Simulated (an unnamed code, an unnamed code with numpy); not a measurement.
# Band extrema and thermoelectric coefficients of GaSb, part 2 of 3

Wanted: the gap, valleys, effective masses and constant-relaxation-time transport of GaSb.

unnamed code; DFT r2SCAN, scalar-relativistic, plane waves, PAW; PAW set soft_1.

So far, gap on the ground-state mesh (eV): step 2 (a first look on a coarse mesh) 0.554; step 3 (relaxing cell and atoms, k-mesh 8×8×8, smearing width 0.02 eV) 0.416. The relaxed cell has a = 6.133 Å (conventional setting).

## 5. Bands over the whole zone

A mesh of 16×16×16 points at fixed density shows where the extrema lie and feeds the interpolation.

input.yaml reads:

```yaml
crystal:
  lattice:
    - [0.0, 3.0664655897, 3.0664655897]
    - [3.0664655897, 0.0, 3.0664655897]
    - [3.0664655897, 3.0664655897, 0.0]
  atoms:
    - { symbol: Ga, position: [0.0, 0.0, 0.0] }
    - { symbol: Sb, position: [0.25, 0.25, 0.25] }
kpoints:
  mp_grid: { grid: [8, 8, 8] }
  band_path:
    path:
      - [[0.0, 0.0, 0.0], [-0.5, -0.5, 0.0], [-0.375, -0.375, 0.25]]
      - [[-0.375, 0.0, 0.375], [0.0, 0.0, 0.0], [0.0, 0.0, 0.5], [-0.5, -0.25, 0.25], [-0.5, -0.5, 0.0]]
    npoints: 8
hamiltonian:
  xc: r2scan
  pseudopotentials: { kind: paw, paw: { folder: soft_1 } }
scf:
  occupations: { method: gaussian, width: 0.01 }
  n_extra_bands: 8
output:
  eigenvalues: true
  boltztrap: { nscf_kmesh: [16, 16, 16] }
checkpoint:
  read: start.run
  write: ck
  compress: false
  write_wavefunctions: false
  write_every: 100000
```

Launch:

```
$ dft run input.yaml --threads 4 --pin off --max-ram 9216MiB --backend cpu --events-out ev --progress --plain --runs-dir out
```

Numbers of over 12 decimals in the logs are rounded to 6 here.

Output:

```text
[...]
Crystal: 2 atoms, lattice volume = 57.669 Å³
Basis set: ecut = 500 eV, 1459 PW (Γ), exchange–correlation on 128×128×128 points (64 copies of the dense FFT grid, shifted against one another)
Bands: 22, of which v1, the nominal top of the filled ones, is band 14 counted from 1 (13 counted from 0)
Symmetry: 24 space group operations
[...]
k-points: 29 of 512 (time reversal used)
[...]
Stability of the state it starts from, as read at its close in the unpolarized treatment: not read negative (Ritz values of 1 − χ₀K, real part plus size of imaginary part, from 0.87 to 1.4, by its mixing steps under the symmetry group of the SCF that read it)
[...]
SCF iter   3: F=-10289.934663 eV  HF=-10289.934663 eV  |F-HF|=8.73e-11  |Δ(HF+E_count)|=  1.02e-10  Δρ=5.06e-7  dr2=9.21e-11  dr2_τ=6.37e-12  ethr=1.10e-12  ⟨swp⟩=1.0  Hψ=1535  notcnv=0
SCF 1 converged in 3 iterations: F = -10289.934663 eV  dr2 = 9.21e-11
[...]
NSCF: frozen V_eff on 50 k-points
[...]
SCF converged after 3 iterations
Free energy (F): -10289.934663 eV
[...]
Internal energy: -10289.934663 eV  (E = F + TS)
E sigma→0 (E₀):  -10289.934663 eV
Fermi energy:    7.746091 eV
[...]
--- Band table (eV; the first three rows and the last of 29) ---
  k-point 0: bands = [... 10 lower, -4.3352, 7.5382, 7.5382, 7.5382, 7.9538, 10.5351, 10.5351, 10.5351, ... 4 higher]
  k-point 1: bands = [... 10 lower, -4.1675, 5.5797, 7.2778, 7.2778, 8.8500, 10.8951, 10.8951, 11.2657, ... 4 higher]
  k-point 2: bands = [... 10 lower, -3.6903, 3.4604, 6.8121, 6.8121, 8.6275, 11.4416, 11.4416, 13.1637, ... 4 higher]
  k-point 28: bands = [... 10 lower, -1.7160, 0.6865, 4.0989, 4.3271, 11.5389, 12.1676, 12.3478, 12.6567, ... 4 higher]
```

The job ended after 13 s (4 threads of Intel Xeon at 2.50GHz (Skylake/Cascade Lake), shared host; peak memory 0.52 GiB).

Electronic bands along the path, in eV, zero at the Fermi level of the run; v1 is the highest filled band, c1 the lowest empty one:

```csv
point,v3,v2,v1,c1,c2,c3,c4
Γ,-0.21,-0.21,-0.21,0.21,2.79,2.79,2.79
halfway,-4.30,-1.93,-1.93,1.27,2.83,5.66,5.66
X,-7.20,-2.87,-2.87,0.93,1.30,9.05,9.05
halfway,-7.16,-3.33,-2.77,1.18,2.06,8.15,8.33
U,-7.01,-3.91,-2.48,1.45,4.00,6.88,7.04
jump to K,-7.01,-3.91,-2.48,1.45,4.00,6.88,7.04
halfway,-4.73,-2.64,-0.94,2.01,3.85,4.08,5.00
Γ,-0.21,-0.21,-0.21,0.21,2.79,2.79,2.79
halfway,-4.29,-0.93,-0.93,0.88,3.70,3.70,5.42
L,-6.74,-1.41,-1.41,0.48,3.83,3.83,6.73
halfway,-6.71,-3.37,-2.16,2.38,3.53,5.55,6.67
W,-7.06,-3.65,-3.42,3.79,4.42,4.60,4.91
halfway,-7.13,-3.30,-3.17,1.97,2.27,7.21,7.29
X,-7.20,-2.87,-2.87,0.93,1.30,9.05,9.05
```

The electronic bands as a text plot (rows in eV, shown from -7.2 to 2.8 only):

```
    2.6 |++++           +             ++              ++
    2.2 |       ++     +    +++++                            +
    1.7 |  +++    +        +     ++                  +        ++
    1.3 |     ++   ++++++++        ++               +          ++
    0.9 | +     +++++++              +  +++++++   ++            +
    0.5 |                                      +++
    0.1 |+                            ++
   -0.3 |**                        ********
   -0.7 |  **                   ***        **
   -1.2 | *                   **   ***  *    ***
   -1.6 |    *              **                  *****
   -2.0 |  ** **           *     **      **          **
   -2.4 |       **       **        **               *  *
   -2.8 |         *******       *                    *  *      **
   -3.2 |    *         *      **           *          *  ******
   -3.7 |               **  **   **                    ******
   -4.1 |                 **
   -4.5 |     **                            *
   -4.9 |                       *
   -5.3 |       **                           **
   -5.7 |                     **
   -6.2 |         *         **                 *
   -6.6 |                  *                    ********
   -7.0 |          ********                             *********
         Γ           X  U|K            Γ         L        W     X
```

The path shows a direct gap of 0.42 eV (valence top at Γ, conduction bottom at Γ).

## 6. Locating the extrema

An extremum need not lie on a mesh point. Small steps around each candidate give slope and curvature, and a Newton step moves towards the true extremum.

input.yaml, the sections that differ from step 5:

```yaml
kpoints:
  mp_grid: { grid: [8, 8, 8] }
output:
  eigenvalues: true
  eigenstates:
    kpoints:
      - [0.0, 0.4375, 0.4375]
      - [0.0, 0.464563294, 0.464563294]
      - [0.027063294, 0.4375, 0.464563294]
      - [0.027063294, 0.464563294, 0.4375]
      - [0.019136639, 0.456636639, 0.475773277]
      - [-0.019136639, 0.456636639, 0.4375]
      - [0.019136639, 0.475773277, 0.456636639]
      - [-0.019136639, 0.4375, 0.456636639]
      - [0.038273277, 0.456636639, 0.456636639]
      - [0.0, 0.418363361, 0.456636639]
      - [0.0, 0.410436706, 0.410436706]
      - [-0.027063294, 0.4375, 0.410436706]
      - [-0.027063294, 0.410436706, 0.4375]
      - [-0.019136639, 0.418363361, 0.399226723]
      - [0.019136639, 0.418363361, 0.4375]
      - [-0.019136639, 0.399226723, 0.418363361]
      - [0.019136639, 0.4375, 0.418363361]
      - [-0.038273277, 0.418363361, 0.418363361]
      - [0.0, 0.456636639, 0.418363361]
# crystal, hamiltonian, scf, checkpoint: as in step 5
```

Output:

```text
[...]
Crystal: 2 atoms, lattice volume = 57.669 Å³
Basis set: ecut = 500 eV, 1459 PW (Γ), exchange–correlation on 128×128×128 points (64 copies of the dense FFT grid, shifted against one another)
Bands: 22, of which v1, the nominal top of the filled ones, is band 14 counted from 1 (13 counted from 0)
Symmetry: 24 space group operations
[...]
k-points: 29 of 512 (time reversal used)
[...]
SCF iter   3: F=-10289.934663 eV  HF=-10289.934663 eV  |F-HF|=8.73e-11  |Δ(HF+E_count)|=  1.02e-10  Δρ=5.06e-7  dr2=9.21e-11  dr2_τ=6.37e-12  ethr=1.10e-12  ⟨swp⟩=1.0  Hψ=1535  notcnv=0
SCF 1 converged in 3 iterations: F = -10289.934663 eV  dr2 = 9.21e-11
[...]
SCF converged after 3 iterations
Free energy (F): -10289.934663 eV
[...]
Internal energy: -10289.934663 eV  (E = F + TS)
E sigma→0 (E₀):  -10289.934663 eV
Fermi energy:    7.746091 eV
[...]
--- Band table (eV; the first three rows and the last of 29) ---
  k-point 0: bands = [... 10 lower, -4.3352, 7.5382, 7.5382, 7.5382, 7.9538, 10.5351, 10.5351, 10.5351, ... 4 higher]
  k-point 1: bands = [... 10 lower, -4.1675, 5.5797, 7.2778, 7.2778, 8.8500, 10.8951, 10.8951, 11.2657, ... 4 higher]
  k-point 2: bands = [... 10 lower, -3.6903, 3.4604, 6.8121, 6.8121, 8.6275, 11.4416, 11.4416, 13.1637, ... 4 higher]
  k-point 28: bands = [... 10 lower, -1.7160, 0.6865, 4.0989, 4.3271, 11.5389, 12.1676, 12.3478, 12.6567, ... 4 higher]
```

Elapsed: 5.7 s, on 4 threads; peak memory 0.51 GiB; 19 s of CPU time.

## 7. Locating the extrema

input.yaml, the sections that differ from step 6:

```yaml
output:
  eigenvalues: true
  eigenstates:
    kpoints:
      - [0.0, 0.412846882, 0.412846882]
      - [0.0, 0.42186798, 0.42186798]
      - [0.009021098, 0.412846882, 0.42186798]
      - [0.009021098, 0.42186798, 0.412846882]
      - [0.00637888, 0.419225762, 0.425604641]
      - [-0.00637888, 0.419225762, 0.412846882]
      - [0.00637888, 0.425604641, 0.419225762]
      - [-0.00637888, 0.412846882, 0.419225762]
      - [0.012757759, 0.419225762, 0.419225762]
      - [0.0, 0.406468002, 0.419225762]
      - [0.0, 0.403825784, 0.403825784]
      - [-0.009021098, 0.412846882, 0.403825784]
      - [-0.009021098, 0.403825784, 0.412846882]
      - [-0.00637888, 0.406468002, 0.400089123]
      - [0.00637888, 0.406468002, 0.412846882]
      - [-0.00637888, 0.400089123, 0.406468002]
      - [0.00637888, 0.412846882, 0.406468002]
      - [-0.012757759, 0.406468002, 0.406468002]
      - [0.0, 0.419225762, 0.406468002]
# crystal, kpoints, hamiltonian, scf, checkpoint: as in step 6
```

Output:

```text
[...]
Crystal: 2 atoms, lattice volume = 57.669 Å³
Basis set: ecut = 500 eV, 1459 PW (Γ), exchange–correlation on 128×128×128 points (64 copies of the dense FFT grid, shifted against one another)
Bands: 22, of which v1, the nominal top of the filled ones, is band 14 counted from 1 (13 counted from 0)
Symmetry: 24 space group operations
[...]
k-points: 29 of 512 (time reversal used)
[...]
--- Band table (eV; the first three rows and the last of 29) ---
  k-point 0: bands = [... 10 lower, -4.3352, 7.5382, 7.5382, 7.5382, 7.9538, 10.5351, 10.5351, 10.5351, ... 4 higher]
  k-point 1: bands = [... 10 lower, -4.1675, 5.5797, 7.2778, 7.2778, 8.8500, 10.8951, 10.8951, 11.2657, ... 4 higher]
  k-point 2: bands = [... 10 lower, -3.6903, 3.4604, 6.8121, 6.8121, 8.6275, 11.4416, 11.4416, 13.1637, ... 4 higher]
  k-point 28: bands = [... 10 lower, -1.7160, 0.6865, 4.0989, 4.3271, 11.5389, 12.1676, 12.3478, 12.6567, ... 4 higher]
[key lines of the parts left out:]
SCF converged after 3 iterations
Free energy (F): -10289.934663 eV
Fermi energy:    7.746091 eV
```

Wall time 5.2 s (4 threads); peak memory 0.51 GiB; 18 s of CPU time.

## 8. Effective masses

The curvature is taken from levels at small steps around each extremum, in 13 directions and at two step lengths.

input.yaml, the sections that differ from step 7:

```yaml
output:
  eigenvalues: true
  eigenstates:
    kpoints:
      - [0.0, 0.0, 0.0]
      - [0.0, 0.003904345, 0.003904345]
      - [0.003904345, 0.0, 0.003904345]
      - [0.003904345, 0.003904345, 0.0]
      - [0.002760789, 0.002760789, 0.005521578]
      - [-0.002760789, 0.002760789, 0.0]
      - [0.002760789, 0.005521578, 0.002760789]
      - [-0.002760789, 0.0, 0.002760789]
      [... 204 more points cut here ...]
# crystal, kpoints, hamiltonian, scf, checkpoint: as in step 7
```

Output:

```text
[...]
Crystal: 2 atoms, lattice volume = 57.669 Å³
Basis set: ecut = 500 eV, 1459 PW (Γ), exchange–correlation on 128×128×128 points (64 copies of the dense FFT grid, shifted against one another)
Bands: 22, of which v1, the nominal top of the filled ones, is band 14 counted from 1 (13 counted from 0)
Symmetry: 24 space group operations
[...]
k-points: 29 of 512 (time reversal used)
[...]
SCF iter   3: F=-10289.934663 eV  HF=-10289.934663 eV  |F-HF|=8.73e-11  |Δ(HF+E_count)|=  1.02e-10  Δρ=5.06e-7  dr2=9.21e-11  dr2_τ=6.37e-12  ethr=1.10e-12  ⟨swp⟩=1.0  Hψ=1535  notcnv=0
SCF 1 converged in 3 iterations: F = -10289.934663 eV  dr2 = 9.21e-11
[...]
SCF converged after 3 iterations
Free energy (F): -10289.934663 eV
[...]
Internal energy: -10289.934663 eV  (E = F + TS)
E sigma→0 (E₀):  -10289.934663 eV
Fermi energy:    7.746091 eV
[...]
--- Band table (eV; the first three rows and the last of 29) ---
  k-point 0: bands = [... 10 lower, -4.3352, 7.5382, 7.5382, 7.5382, 7.9538, 10.5351, 10.5351, 10.5351, ... 4 higher]
  k-point 1: bands = [... 10 lower, -4.1675, 5.5797, 7.2778, 7.2778, 8.8500, 10.8951, 10.8951, 11.2657, ... 4 higher]
  k-point 2: bands = [... 10 lower, -3.6903, 3.4604, 6.8121, 6.8121, 8.6275, 11.4416, 11.4416, 13.1637, ... 4 higher]
  k-point 28: bands = [... 10 lower, -1.7160, 0.6865, 4.0989, 4.3271, 11.5389, 12.1676, 12.3478, 12.6567, ... 4 higher]
```

Elapsed: 18 s, on 4 threads; peak memory 0.55 GiB.

Numbers from this step:

```yaml
gap: 0.4156 eV
least_direct_gap_at_the_extrema: 0.4156 eV
```

Principal masses from central differences at 0.008 and 0.03 1/Å; none where several bands meet, where no mass tensor could be fitted or where the gap at the point is too small for a parabola. Band extrema:

```csv
band,point,k1,k2,k3,valleys in the zone,degeneracy,E - E_VBM (eV),direct gap there (eV),m1 (m_e),m2 (m_e),m3 (m_e),DOS mass of one valley (m_e),conductivity mass (m_e),non-parabolicity (1/eV)
conduction,Γ,0,0,0,1,1,0.4156,0.4156,0.0229,0.0229,0.0229,0.0229,0.0229,2.4
conduction,L,0,0,-0.5,4,1,0.6837,1.883,0.0873,0.0873,1.68,0.234,0.128,0.51
conduction,Γ-X 0.83,0,0.4134,0.4134,6,1,1.098,3.646,0.195,0.195,1.24,0.362,0.271,-
valence,Γ,0,0,0,1,3,0,0.4156,-,-,-,-,-,-
```

Cartesian directions of the cell. Directional masses, by row:

```csv
band,point,branch from the edge,offset from the edge (eV),m along 100 (m_e),m along 010 (m_e),m along 001 (m_e),m along 110 (m_e),m along 101 (m_e),m along 011 (m_e),m along 111 (m_e)
conduction,Γ,1,0,0.0229,0.0229,0.0229,0.0229,0.0229,0.0229,0.023
conduction,L,1,0,0.128,0.128,0.128,0.237,0.0874,0.0874,0.0976
conduction,Γ-X 0.83,1,0,1.24,0.195,0.195,0.337,0.337,0.195,0.272
valence,Γ,1,0,0.261,0.261,0.261,1.78,1.78,1.78,0.606
valence,Γ,2,0,0.261,0.261,0.261,0.261,0.261,0.261,0.606
valence,Γ,3,0,0.0225,0.0225,0.0225,0.021,0.021,0.021,0.0206
```

Band alignment, in eV, zero at the valence-band maximum:

```csv
,energy (eV)
conduction Γ,0.42
conduction L,0.68
conduction Γ-X 0.83,1.10
valence Γ,0.00
valence Γ,0.00
valence Γ,0.00
```

The refined gap is 0.416 eV, within a few meV of the value on the ground-state mesh. The valence top is threefold here, which spin–orbit coupling would split.

## 9. Transport from the interpolated bands

Boltzmann transport with one relaxation time: doping only moves the chemical potential, and τ drops out of the Seebeck and Hall coefficients.

This step: DFT r2SCAN, scalar-relativistic, plane waves, PAW; PAW set soft_1 (unnamed code with numpy post-processing).

This step gave:

```yaml
hole_density_of_states_mass_at_300_k: 0.82 m_e, all valleys
electron_density_of_states_mass_at_300_k: 0.0449 m_e, all valleys; rough where light
gap_used: 0.4156 eV
```

(Part 2 of 3 ends here.)

[Launcher and loader lines and one remark on files are left out of these logs.]

[Logs are printed without paths, hosts, clocks, repeated set-up lines and the standing remarks that a program may print on its own settings, such as how far it seeks lower states.]

[Hosts, paths, dates, database ids (printed as entryN), source tags and the programs' standing remarks are cut or masked in the printed files.]
